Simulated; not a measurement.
# Calculated records

Structural relaxation of (10,0) carbon nanotube bundle (120 atoms). The cell holds 120 atoms: 120 C. Cell: a = 11.130 Å, b = 11.130 Å, c = 12.783 Å, α = 90.0°, β = 90.0°, γ = 120.0°. It derives from C (graphene). graphene sheet (a = 2.46 A) rolled into an (10,0) tube of diameter 7.83 A, 3 periods, hexagonal bundle with 3.3 A between walls; then minimised and run for 3 ps at 300 K (NVT) with a classical potential, last frame taken; then relaxed. The structure's axis is c. The calculation used Kohn-Sham DFT, PBEsol, PAW (set soft_2), plane waves, with cutoff 420 eV, 2×2×1 k-mesh, Gaussian occupations, smearing width 0.025 eV, threads 4, repeats 1×1×1 in one of its runs. The energy change in the relaxation is -41.3 meV/atom and the r.m.s. displacement is 0.089 Å. The largest displacement is 0.246 Å. The free energy per atom is -246.5456 eV/atom, the density is 1.745 g/cm³ and the pressure is 1.136 GPa. The r.m.s. force component is 0.00465 eV/Å and the spacing of highest filled and lowest empty level is 0.2788 eV. The wall time of the 3 DFT runs is 5.5 min. It took 3 runs, 5.5 min in all on 4 threads of Arm Neoverse V2, shared host (the runs of this entry). Relaxation lowers the energy by 41.3 meV/atom and moves atoms by 0.089 Å r.m.s.; the r.m.s. force component goes from 1.1 to 0.0046 eV/Å, the pressure goes from 2.1 to 1.1 GPa. By the final cutoffs no bond was broken or made. From the first step to the last the energy fell by 4.956 eV, and the largest move was 0.25 Å (C80). The program's warnings: slots ram shed and xc potential rough in thin density.

[Hosts, paths, dates, database ids (printed as entryN), source tags and the programs' standing remarks are cut or masked in the printed files.]
